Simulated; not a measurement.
# Dielectric response of SrTe (110) films, part 2 of 4

Aim: the electronic and static ε of rocksalt SrTe (110) from films of several thicknesses in a field.

Plane-wave DFT, PBEsol, built-in PAW.

So far. Step 2 (Relaxing the slab, 10 atoms, units 5): The gap is 1.39 eV, with the valence edge 4.07 eV and the conduction edge 2.68 eV under the upper vacuum level.

### Step 3. Single point, 10 atoms, units 5, field 0.1 V/Å

A sawtooth potential applies the field, turning back in the middle of the vacuum. With the dipole correction the typed value is the field outside the slab. The induced dipole is small, so the SCF threshold is tight.

File input.yaml:

```yaml
crystal:
  lattice:
    - [4.70933116, 0.0, 0.0]
    - [0.0, 6.66, 0.0]
    - [0.0, 0.0, 27.4186623254]
  atoms:
    - { symbol: Sr, position: [0.5, 0.5, 0.3375054645] }
    - { symbol: Te, position: [0.5, 0.0, 0.3290250264] }
    - { symbol: Sr, position: [0.0, 0.0, 0.4118836919] }
    - { symbol: Te, position: [0.0, 0.5, 0.4155896997] }
    - { symbol: Sr, position: [0.5, 0.5, 0.5000000058] }
    - { symbol: Te, position: [0.5, 0.0, 0.4999999993] }
    - { symbol: Sr, position: [0.0, 0.0, 0.588116311] }
    - { symbol: Te, position: [0.0, 0.5, 0.5844102996] }
    - { symbol: Sr, position: [0.5, 0.5, 0.6624945291] }
    - { symbol: Te, position: [0.5, 0.0, 0.6709749726] }
kpoints:
  mp_grid: { grid: [6, 4, 1] }
hamiltonian:
  xc: pbesol
scf:
  occupations: { method: fixed }
  convergence: { dr2_threshold: 1.0e-10 }
efield:
  axis: 3
  dipole_correction: true
  ramp_position: 0.97
  ramp_width: 0.06
  amplitude: 0.1
output:
  write_potential: true
  write_density: true
  volumetric_format: npy
```

On the command line:

```bash
dft run input.yaml --threads 4 --pin off --max-ram 12288MiB --backend cpu --events-out ev --progress --plain --runs-dir out
```

Numbers of over 12 decimals in the logs are rounded to 6 here.

The log of the run:

```text
[...]
Crystal: 10 atoms, lattice volume = 859.963 Å³
Basis set: ecut = 420 eV, 16807 PW (Γ)
Bands: 78, of which v1, the nominal top of the filled ones, is band 65 counted from 1 (64 counted from 0)
Symmetry: 4 space group operations
k-points: 12 of 24
[...]
SCF iter   1: F=—  HF=-51985.307112 eV  |F-HF|=—  |Δ(HF+E_count)|=         —  Δρ=1.34e-2  dr2=6.16e0  ethr=3.10e-3  p=0.210 e·Å  D=4.41e-2 V/Å  ΔV_dip=-1.21 eV  dr2_dipole=2.73e-3  V_vac-E_F(+/−)=7.63/6.33 eV  ⟨swp⟩=7.9  Hψ=3815  notcnv=0  defer=123
[...]
SCF iter  14: F=-51983.510035 eV  HF=-51983.510035 eV  |F-HF|=7.28e-12  |Δ(HF+E_count)|=  2.04e-10  Δρ=3.16e-8  dr2=9.37e-12  ethr=1.00e-12  p=0.186 e·Å  D=3.92e-2 V/Å  ΔV_dip=-1.07 eV  dr2_dipole=2.68e-14  V_vac-E_F(+/−)=4.73/3.30 eV  ⟨swp⟩=3.0  Hψ=1813  notcnv=0
SCF 1 converged in 14 iterations: F = -51983.510035 eV  dr2 = 9.37e-12
[...]
WARN: The output density's exchange-correlation potential varies sharply where the density is thin. Do not read a vacuum level from v_tot or v_xc, or from such a field of the output density. On a cell that repeats whose density bears no net charge and no dipole along the vacuum's axis use v_es (v_loc + v_h of the components); under efield.dipole_correction with no amplitude use v_es + v_field, which holds any externa [...]
SCF converged after 14 iterations
[...]
Free energy (F): -51983.510035 eV
[...]
Internal energy: -51983.510035 eV  (E = F + TS)
E sigma→0 (E₀):  -51983.510035 eV
Fermi energy:    0.740899 eV
Dipole field:    D = 0.039200 V/Å  (p = 0.186298 e·Å, saw-weighted, corrected)
Work function:   not extracted (applied field tilts the vacuum); planar V_es + V_field profile in the machine report
[...]
--- Band table (eV; the first three rows and the last of 12) ---
  k-point 0: bands = [... 61 lower, 0.1669, 0.3163, 0.5387, 0.7409, 2.1030, 2.4296, 2.9003, 3.2516, ... 9 higher]
  k-point 1: bands = [... 61 lower, -0.1551, 0.2687, 0.4643, 0.6450, 2.1921, 2.7207, 3.0187, 3.2592, ... 9 higher]
  k-point 2: bands = [... 61 lower, -0.1874, 0.2209, 0.3964, 0.5636, 2.2663, 2.8939, 3.1380, 3.2806, ... 9 higher]
  k-point 11: bands = [... 61 lower, -0.5344, -0.3902, -0.1331, 0.0407, 3.0513, 3.2446, 3.8971, 3.9641, ... 9 higher]
```

Run time: 43 s. Hardware: 4 threads of Arm Neoverse V1, shared host; peak memory 1.9 GiB; 2.8 min of CPU time.

This step gave:

```yaml
gap_on_the_k_mesh: 1.362 eV
dipole_along_the_normal: 0.1863 e·Å
```

The dipole is 0.186 e·Å, and the gap on the mesh 1.362 eV.

### Step 4. Single point, 10 atoms, units 5, field -0.1 V/Å

Edit input.yaml of step 3 so:

```diff
@@ -28,3 +28,3 @@
   ramp_width: 0.06
-  amplitude: 0.1
+  amplitude: -0.1
 output:
```

The log of the run:

```text
[...]
Crystal: 10 atoms, lattice volume = 859.963 Å³
Basis set: ecut = 420 eV, 16807 PW (Γ)
Bands: 78, of which v1, the nominal top of the filled ones, is band 65 counted from 1 (64 counted from 0)
Symmetry: 4 space group operations
k-points: 12 of 24
[...]
k-point 0: bands = [... 61 lower, 0.1669, 0.3163, 0.5387, 0.7409, 2.1030, 2.4296, 2.9003, 3.2516, ... 9 higher]
  k-point 1: bands = [... 61 lower, -0.1551, 0.2687, 0.4643, 0.6450, 2.1921, 2.7207, 3.0187, 3.2592, ... 9 higher]
  k-point 2: bands = [... 61 lower, -0.1874, 0.2209, 0.3964, 0.5636, 2.2663, 2.8939, 3.1380, 3.2806, ... 9 higher]
  k-point 11: bands = [... 61 lower, -0.5344, -0.3902, -0.1331, 0.0407, 3.0513, 3.2446, 3.8971, 3.9641, ... 9 higher]
[key lines of the parts left out:]
SCF converged after 14 iterations
Free energy (F): -51983.510035 eV
Fermi energy:    0.740899 eV
Dipole field:    D = -0.039200 V/Å  (p = -0.186298 e·Å, saw-weighted, corrected)
```

Elapsed: 43 s, on 4 threads; peak memory 1.9 GiB.

The dipole is -0.186 e·Å, and the gap on the mesh 1.362 eV.

### Step 5. Response with the atoms held, 10 atoms, units 5

This step: plane-wave DFT, PBEsol, built-in PAW; response to a field along the normal, atoms held.

The two fields give this film's response with the atoms held: the electronic part.

Numbers from this step:

| Quantity | Value |
| --- | --- |
| equivalent conductor thickness p/(ε₀AE) | 10.75 Å |
| distance between the outer atoms | 9.376 Å |
| thickness | 11.77 Å |
| inner field over outer field | 0.1633 |
| local ε in the middle | 6.122 |

Local field over the applied field, running mean. From the potentials at -0.1 and 0.1 V/Å; running mean over 2.355 Å, taken twice. Local field over applied field against z:

```csv
z (Å),local field over applied field
4.5,0.989
5.0,0.976
5.5,0.947
6.0,0.895
6.5,0.812
7.0,0.700
7.5,0.565
8.0,0.426
8.5,0.302
9.0,0.208
9.5,0.152
10.0,0.129
10.5,0.132
11.0,0.145
11.5,0.157
12.0,0.165
12.5,0.166
13.0,0.164
13.5,0.162
14.0,0.162
14.5,0.164
15.0,0.166
15.5,0.164
16.0,0.156
16.5,0.143
17.0,0.131
17.5,0.131
18.0,0.158
18.5,0.221
19.0,0.320
19.5,0.448
20.0,0.588
20.5,0.720
21.0,0.828
21.5,0.905
22.0,0.953
22.5,0.979
23.0,0.991
```

Electrons, planar mean, per unit field. The induced electron density by z:

| z (Å) | induced electron density (e/Å³ per V/Å) |
| --- | --- |
| 4.5 | 2.9e-5 |
| 5.0 | 7.2e-5 |
| 5.5 | 1.7e-4 |
| 6.0 | 4.0e-4 |
| 6.5 | 8.7e-4 |
| 7.0 | 0.00166 |
| 7.5 | 0.00250 |
| 8.0 | 0.00242 |
| 8.5 | 0.00134 |
| 9.0 | 6.1e-4 |
| 9.5 | 2.2e-4 |
| 10.0 | -4.0e-4 |
| 10.5 | -5.2e-4 |
| 11.0 | -2.4e-4 |
| 11.5 | -2.0e-4 |
| 12.0 | 5.2e-5 |
| 12.5 | 2.6e-4 |
| 13.0 | 1.0e-4 |
| 13.5 | 8.9e-5 |
| 14.0 | -1.1e-4 |
| 14.5 | -1.4e-4 |
| 15.0 | -2.5e-4 |
| 15.5 | 2.3e-5 |
| 16.0 | 1.9e-4 |
| 16.5 | 2.9e-4 |
| 17.0 | 5.5e-4 |
| 17.5 | 2.8e-4 |
| 18.0 | -2.6e-4 |
| 18.5 | -7.5e-4 |
| 19.0 | -0.00146 |
| 19.5 | -0.00253 |
| 20.0 | -0.00240 |
| 20.5 | -0.00152 |
| 21.0 | -7.7e-4 |
| 21.5 | -3.5e-4 |
| 22.0 | -1.5e-4 |
| 22.5 | -6.3e-5 |
| 23.0 | -2.5e-5 |

By hand: between -0.1 and 0.1 V/Å the dipole changes by 0.3726 e·Å, a slope of 1.863 e·Å²/V. A perfect conductor of thickness t has p = ε₀AEt, so t = 180.95 × 1.863 / 31.364 = 10.75 Å (e/ε₀ = 180.95 V·Å, A in Å²).

The induced dipole is that of a conductor 10.75 Å thick.

### Step 6. Relaxing in the field, 10 atoms, field 0.05 V/Å

This step: plane-wave DFT, PBEsol, built-in PAW.

Now the atoms may follow the field. A weak field makes forces of meV/Å to tens of meV/Å, so the force tolerance is set well below the usual one.

Edit input.yaml of step 4 so:

```diff
@@ -28,3 +28,6 @@
   ramp_width: 0.06
-  amplitude: -0.1
+  amplitude: 0.05
+relax:
+  f_tol: 0.0006
+  max_steps: 70
 output:
```

The log of the run:

```text
[...]
Crystal: 10 atoms, lattice volume = 859.963 Å³
Basis set: ecut = 420 eV, 16807 PW (Γ), exchange–correlation on 64×90×384 points (8 copies of the dense FFT grid, shifted against one another)
Bands: 78, of which v1, the nominal top of the filled ones, is band 65 counted from 1 (64 counted from 0)
Symmetry: 4 space group operations
k-points: 12 of 24
[...]
SCF iter   1: F=—  HF=-51985.298488 eV  |F-HF|=—  |Δ(HF+E_count)|=         —  Δρ=1.34e-2  dr2=6.16e0  ethr=3.10e-3  p=0.105 e·Å  D=2.20e-2 V/Å  ΔV_dip=-0.60 eV  dr2_dipole=6.81e-4  V_vac-E_F(+/−)=7.32/6.67 eV  ⟨swp⟩=8.3  Hψ=4028  notcnv=0  defer=122
[...]
SCF iter  14: F=-51983.502970 eV  HF=-51983.502970 eV  |F-HF|=4.37e-11  |Δ(HF+E_count)|=  1.09e-10  Δρ=3.29e-8  dr2=1.03e-11  ethr=1.00e-12  p=0.093 e·Å  D=1.96e-2 V/Å  ΔV_dip=-0.54 eV  dr2_dipole=1.56e-14  V_vac-E_F(+/−)=4.41/3.69 eV  ⟨swp⟩=8.0  Hψ=4818  notcnv=0
SCF 1 converged in 14 iterations: F = -51983.502970 eV  dr2 = 1.03e-11
[...]
relax step   1: F+E_penalty+E_count = -51983.50296964 eV  Δ(F+E_penalty+E_count) = +0.000e0 eV  max|allowed force component| = 2.340e-2 eV/Å  Δτ_max = 0.0000 Å  (14 SCF iters, accepted)
[...]
SCF iter   9: F=-51983.503181 eV  HF=-51983.503181 eV  |F-HF|=2.62e-10  |Δ(HF+E_count)|=   1.55e-9  Δρ=1.00e-7  dr2=8.18e-11  ethr=1.00e-12  p=0.112 e·Å  D=2.35e-2 V/Å  ΔV_dip=-0.64 eV  dr2_dipole=7.50e-13  V_vac-E_F(+/−)=4.36/3.75 eV  ⟨swp⟩=9.1  Hψ=5500  notcnv=0
SCF 2 converged in 9 iterations: F = -51983.503181 eV  dr2 = 8.18e-11
relax step   2: F+E_penalty+E_count = -51983.50318113 eV  Δ(F+E_penalty+E_count) = -2.115e-4 eV  max|allowed force component| = 1.380e-2 eV/Å  Δτ_max = 0.0110 Å  (9 SCF iters, accepted)
SCF iter   1: F=—  HF=-51983.503041 eV  |F-HF|=—  |Δ(HF+E_count)|=         —  Δρ=6.15e-5  dr2=9.95e-5  ethr=9.49e-7  p=0.112 e·Å  D=2.35e-2 V/Å  ΔV_dip=-0.64 eV  dr2_dipole=7.50e-5  V_vac-E_F(+/−)=4.36/3.75 eV  ⟨swp⟩=5.9  Hψ=1871  notcnv=0  defer=132
[...]
SCF iter   8: F=-51983.503275 eV  HF=-51983.503275 eV  |F-HF|=1.89e-10  |Δ(HF+E_count)|=   1.19e-9  Δρ=1.05e-7  dr2=7.49e-11  ethr=1.00e-12  p=0.105 e·Å  D=2.22e-2 V/Å  ΔV_dip=-0.61 eV  dr2_dipole=1.23e-12  V_vac-E_F(+/−)=4.38/3.73 eV  ⟨swp⟩=9.0  Hψ=5444  notcnv=0
SCF 3 converged in 8 iterations: F = -51983.503275 eV  dr2 = 7.49e-11
relax step   3: F+E_penalty+E_count = -51983.50327497 eV  Δ(F+E_penalty+E_count) = -9.383e-5 eV  max|allowed force component| = 9.134e-4 eV/Å  Δτ_max = 0.0041 Å  (8 SCF iters, accepted)
SCF iter   1: F=—  HF=-51983.503275 eV  |F-HF|=—  |Δ(HF+E_count)|=         —  Δρ=2.07e-6  dr2=7.67e-8  ethr=5.86e-10  p=0.105 e·Å  D=2.22e-2 V/Å  ΔV_dip=-0.61 eV  dr2_dipole=1.95e-10  V_vac-E_F(+/−)=4.38/3.73 eV  ⟨swp⟩=4.6  Hψ=1940  notcnv=0  defer=122
[...]
SCF iter   5: F=-51983.503275 eV  HF=-51983.503275 eV  |F-HF|=3.64e-11  |Δ(HF+E_count)|=  1.31e-10  Δρ=4.44e-8  dr2=2.51e-11  ethr=1.00e-12  p=0.105 e·Å  D=2.22e-2 V/Å  ΔV_dip=-0.61 eV  dr2_dipole=4.56e-12  V_vac-E_F(+/−)=4.38/3.73 eV  ⟨swp⟩=8.2  Hψ=5049  notcnv=0
SCF 4 converged in 5 iterations: F = -51983.503275 eV  dr2 = 2.51e-11
relax step   4: F+E_penalty+E_count = -51983.50327526 eV  Δ(F+E_penalty+E_count) = -2.931e-7 eV  max|allowed force component| = 3.282e-4 eV/Å  Δτ_max = 0.0001 Å  (5 SCF iters, accepted)
NSCF: frozen V_eff on 12 k-points
the search or the solves at the SCF's close may have found levels that the self-consistency loop had missed (the run counts none). By its estimate they hold under 1e-12 electrons; where the run keeps them, the occupations were computed again with them
the band table was solved once a step of the walk had ended and its energy, with any forces and stress, was formed, with the checks that follow a solve (5973 applications of the Hamiltonian). They found nothing against the state; the energy, forces and stress were not computed again (output.eigenvalues in the input reference)
SCF converged after 5 iterations
[...]
Free energy (F): -51983.503275 eV
[...]
Internal energy: -51983.503275 eV  (E = F + TS)
E sigma→0 (E₀):  -51983.503275 eV
Fermi energy:    0.717153 eV
Dipole field:    D = 0.022151 V/Å  (p = 0.105273 e·Å, saw-weighted, corrected)
Work function:   not extracted (applied field tilts the vacuum); planar V_es + V_field profile in the machine report
[...]
--- Forces (eV/Å), atoms counted from 1 ---
  atom   1  Sr     0.00000000     0.00000000    -0.00010999
  atom   2  Te     0.00000000     0.00000000    -0.00016370
  atom   3  Sr     0.00000000     0.00000000     0.00028283
  atom   4  Te     0.00000000     0.00000000     0.00017925
  atom   5  Sr     0.00000000     0.00000000    -0.00014494
  atom   6  Te     0.00000000     0.00000000    -0.00023675
  atom   7  Sr     0.00000000     0.00000000     0.00032859
  atom   8  Te     0.00000000     0.00000000     0.00020565
  atom   9  Sr     0.00000000     0.00000000    -0.00014306
  atom  10  Te     0.00000000     0.00000000    -0.00019413
  max |Σ_I F_I| component: 3.75e-6 eV/Å
--- Band table (eV; the first three rows and the last of 12) ---
  k-point 0: bands = [... 61 lower, 0.1614, 0.3114, 0.5638, 0.7172, 2.1067, 2.4527, 2.8857, 3.2527, ... 9 higher]
  k-point 1: bands = [... 61 lower, -0.1499, 0.2614, 0.4946, 0.6161, 2.1955, 2.7671, 2.9808, 3.2601, ... 9 higher]
  k-point 2: bands = [... 61 lower, -0.1782, 0.2121, 0.4316, 0.5298, 2.2703, 2.9623, 3.0786, 3.2785, ... 9 higher]
  k-point 11: bands = [... 61 lower, -0.4920, -0.4301, -0.0915, 0.0016, 3.1160, 3.1837, 3.9453, 3.9936, ... 9 higher]
--- Relaxed structure (4 steps of the walk, 4 accepted, 0 SCFs on fresh bases) ---
  F+E_penalty+E_count = -51983.50327526 eV   max|allowed force component| = 3.282e-4 eV/Å
  atoms:
    - { symbol: Sr, position: [0.5, 0.5, 0.337714] }
    - { symbol: Te, position: [0.5, 0.0, 0.328801] }
    - { symbol: Sr, position: [0.0, 0.0, 0.411828] }
    - { symbol: Te, position: [0.0, 0.5, 0.415670] }
    - { symbol: Sr, position: [0.5, 0.5, 0.500200] }
    - { symbol: Te, position: [0.5, 0.0, 0.499797] }
    - { symbol: Sr, position: [0.0, 0.0, 0.588053] }
    - { symbol: Te, position: [0.0, 0.5, 0.584512] }
    - { symbol: Sr, position: [0.5, 0.5, 0.662718] }
    - { symbol: Te, position: [0.5, 0.0, 0.670707] }
```

Elapsed: 94 s, on 4 threads; peak memory 1.7 GiB.

Step by step:

```csv
step,energy less that of the first step (eV),largest force component (eV/Å)
1,0.0000,0.0234
2,-0.0002,0.0138
3,-0.0003,0.0009
4,-0.0003,0.0003
```

Forces are held to the 4 operations that the run works with; a distortion that breaks them can't arise in this run.

The relaxed structure:

```xyz
10
Lattice="4.7093 0.0000 0.0000 0.0000 6.6600 0.0000 0.0000 0.0000 27.4187" Properties=species:S:1:pos:R:3
Sr    2.3547    3.3300    9.2597
Te    2.3547    0.0000    9.0153
Sr    0.0000    0.0000   11.2918
Te    0.0000    3.3300   11.3971
Sr    2.3547    3.3300   13.7148
Te    2.3547    0.0000   13.7038
Sr    0.0000    0.0000   16.1236
Te    0.0000    3.3300   16.0265
Sr    2.3547    3.3300   18.1708
Te    2.3547    0.0000   18.3899
```

Numbers from this step:

* gap on the k-mesh: 1.390 eV
* dipole along the normal: 0.1053 e·Å

The relaxation took 4 steps and lowered the energy by 3.1e-4 eV; the largest force on the free atoms ends at 3.3e-4 eV/Å.

The dipole is 0.105 e·Å, and the gap on the mesh 1.390 eV.

### Step 7. Relaxing in the field, 10 atoms, field -0.05 V/Å

The opposite sign, again from the field-free geometry; the difference of the two cancels what relaxes without a field.

Edit input.yaml of step 6 so:

```diff
@@ -28,3 +28,3 @@
   ramp_width: 0.06
-  amplitude: 0.05
+  amplitude: -0.05
 relax:
```

The log of the run:

```text
[...]
Crystal: 10 atoms, lattice volume = 859.963 Å³
Basis set: ecut = 420 eV, 16807 PW (Γ), exchange–correlation on 64×90×384 points (8 copies of the dense FFT grid, shifted against one another)
Bands: 78, of which v1, the nominal top of the filled ones, is band 65 counted from 1 (64 counted from 0)
Symmetry: 4 space group operations
k-points: 12 of 24
[...]
- { symbol: Te, position: [0.5, 0.0, 0.329293] }
    - { symbol: Sr, position: [0.0, 0.0, 0.411947] }
    - { symbol: Te, position: [0.0, 0.5, 0.415488] }
    - { symbol: Sr, position: [0.5, 0.5, 0.499800] }
    - { symbol: Te, position: [0.5, 0.0, 0.500203] }
    - { symbol: Sr, position: [0.0, 0.0, 0.588172] }
    - { symbol: Te, position: [0.0, 0.5, 0.584330] }
    - { symbol: Sr, position: [0.5, 0.5, 0.662286] }
    - { symbol: Te, position: [0.5, 0.0, 0.671199] }
[key lines of the parts left out:]
SCF converged after 5 iterations
Free energy (F): -51983.503275 eV
Fermi energy:    0.717153 eV
Dipole field:    D = -0.022151 V/Å  (p = -0.105273 e·Å, saw-weighted, corrected)
```

It took 94 s on 4 threads; peak memory 1.7 GiB; 6 min of CPU time.

Step by step:

```csv
step,energy less that of the first step (eV),largest force component (eV/Å)
1,0.0000,0.0234
2,-0.0002,0.0138
3,-0.0003,0.0009
4,-0.0003,0.0003
```

Forces are held to the 4 operations that the run works with; a distortion that breaks them can't arise in this run.

The relaxed structure:

```cif
data_structure
_symmetry_space_group_name_H-M 'P 1'
_symmetry_Int_Tables_number 1
_cell_length_a 4.7093
_cell_length_b 6.6600
_cell_length_c 27.4187
_cell_angle_alpha 90.000
_cell_angle_beta 90.000
_cell_angle_gamma 90.000
_cell_volume 859.96
loop_
_atom_site_label
_atom_site_type_symbol
_atom_site_fract_x
_atom_site_fract_y
_atom_site_fract_z
_atom_site_occupancy
Sr1 Sr 0.50000 0.50000 0.33728 1
Te2 Te 0.50000 0.00000 0.32929 1
Sr3 Sr 0.00000 0.00000 0.41195 1
Te4 Te 0.00000 0.50000 0.41549 1
Sr5 Sr 0.50000 0.50000 0.49980 1
Te6 Te 0.50000 0.00000 0.50020 1
Sr7 Sr 0.00000 0.00000 0.58817 1
Te8 Te 0.00000 0.50000 0.58433 1
Sr9 Sr 0.50000 0.50000 0.66229 1
Te10 Te 0.50000 0.00000 0.67120 1
```

The relaxation took 4 steps and lowered the energy by 3.1e-4 eV; the largest force on the free atoms ends at 3.3e-4 eV/Å.

The dipole is -0.105 e·Å, and the gap on the mesh 1.390 eV.

### Step 8. Response with the atoms relaxed, 10 atoms, units 5

This step: plane-wave DFT, PBEsol, built-in PAW; response to a field along the normal, atoms relaxed.

The two relaxed runs give the static response.

This step gave:

- equivalent conductor thickness p/(ε₀AE): 12.15 Å
- distance between the outer atoms: 9.375 Å
- inner field over outer field: -0.03699

Local field over the applied field, running mean. From the potentials at -0.05 and 0.05 V/Å; running mean over 2.355 Å, taken twice. The local field over applied field by z:

```
z (Å)  local field over applied field
  4.5                           0.989
  5.0                           0.972
  5.5                           0.928
  6.0                           0.844
  6.5                           0.840
  7.0                           0.732
  7.5                           0.478
  8.0                           0.316
  8.5                           0.143
  9.0                          -0.218
  9.5                          -0.167
 10.0                          4.8e-4
 10.5                          0.0366
 11.0                           0.257
 11.5                           0.452
 12.0                           0.199
 12.5                           0.112
 13.0                          0.0653
 13.5                          -0.232
 14.0                          -0.186
 14.5                          0.0830
 15.0                           0.115
 15.5                           0.243
 16.0                           0.465
 16.5                           0.200
 17.0                          0.0292
 17.5                         -0.0136
 18.0                          -0.205
 18.5                          -0.168
 19.0                           0.193
 19.5                           0.336
 20.0                           0.514
 20.5                           0.765
 21.0                           0.838
 21.5                           0.857
 22.0                           0.939
 22.5                           0.976
 23.0                           0.990
```

The induced dipole is that of a conductor 12.15 Å thick.

[end of part 2 of 4]

[Logs are printed without paths, hosts, clocks, repeated set-up lines and the standing remarks that a program may print on its own settings, such as how far it seeks lower states.]

[Hosts, paths, dates, database ids (printed as entryN), source tags and the programs' standing remarks are cut or masked in the printed files.]

[Maps of the electrostatic potential energy from the program leave out the sawtooth potential of an applied field or a dipole correction, so their vacuum need not be flat; planar profiles and work functions include it.]
